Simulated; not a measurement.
# Bi monolayer: optical mode 1 Eg to Bg single part against strain, fitted and tested on a withheld row

System: Bi monolayer, 2 Bi in the cell. From the study “Bi monolayer under uniaxial strain along a, the zigzag direction, with the width clamped”.

Method: DFT PBE, scalar-relativistic, plane waves, PAW; PAW set soft_1. Settings shared by all rows: cutoff 420 eV, 9×9×1 k-mesh. The width is clamped, so the contraction across the strain that a free sheet shows is left out. These are harmonic frequencies at zero temperature: anharmonic shifts, linewidths and thermal expansion are left out. Spin-orbit coupling is left out, which can matter for the heavy elements here. The starting cell was built on a prototype and not taken from a measurement. Only the zone centre was solved, so an instability at another wavevector cannot show here. In a sheet the LO-TO splitting vanishes at the zone centre, so no such term is missing here.

Optical modes are counted from below at rest and tracked from member to member by their patterns, and modes that stay within 0.3 cm⁻¹ of each other stand once; the cell is clamped and the atoms are relaxed.

Results; the value marked ? is withheld:

| strain (%) | optical mode 1 Eg to Bg single part (cm⁻¹) |
| --- | --- |
| -3 | 113.55 |
| -2 | 113.03 |
| -1 | 112.43 |
| 0 | 111.75 |
| 1 | 111.00 |
| 2 | 110.16 |
| 3 | ? |
| 4 | 108.25 |
| 5 | 107.20 |

What optical mode 1 Eg to Bg single part should the row at strain = 3 % hold? Fit a suitable law to the other rows.

**Law.** A mode that keeps its pattern shifts smoothly with strain, linearly at first; a cubic holds the slope and its change. In symbols, ω = c0 + c1 x + c2 x² + c3 x³, x in %, with optical mode 1 Eg to Bg single part in cm⁻¹.

**Fit.** Least squares on 8 rows gives c0 = 111.753, c1 = -0.7193, c2 = -0.039557 and c3 = 2.3104e-4.

| strain (%) | computed | fit | computed − fit |
| --- | --- | --- | --- |
| -3 | 113.55 | 113.549 | 0.001 |
| -2 | 113.03 | 113.032 | -0.002 |
| -1 | 112.43 | 112.433 | -0.003 |
| 0 | 111.75 | 111.753 | -0.003 |
| 1 | 111.00 | 110.994 | 0.006 |
| 2 | 110.16 | 110.158 | 0.002 |
| 4 | 108.25 | 108.258 | -0.008 |
| 5 | 107.20 | 107.196 | 0.004 |

At zero strain the mode shifts by -0.719 cm⁻¹, or -0.644 %, for each percent of strain.

**Prediction.** At strain = 3 % the law predicts 109.245 cm⁻¹. The computed value is 109.25 cm⁻¹, within one unit of its last digit of the prediction. The row lies between fitted rows, so this is an interpolation. The miss is of the size of the rounding of the printed values.

Wall times in the study that this comes from, which may hold more runs than are used here (PBE, Bi, 2 atoms, k-mesh 9×9×1, cutoff 420 eV), all on 4 threads of Arm Neoverse V2, shared host:

| run | runs | wall time |
| --- | --- | --- |
| cell relaxation | 2 | 4.8 to 11 s each |
| DFPT phonons | 9 | 25 to 33 s each |
| relaxation of atoms | 8 | 12 to 15 s each |

[Hosts, paths, dates, database ids (printed as entryN), source tags and the programs' standing remarks are cut or masked in the printed files.]
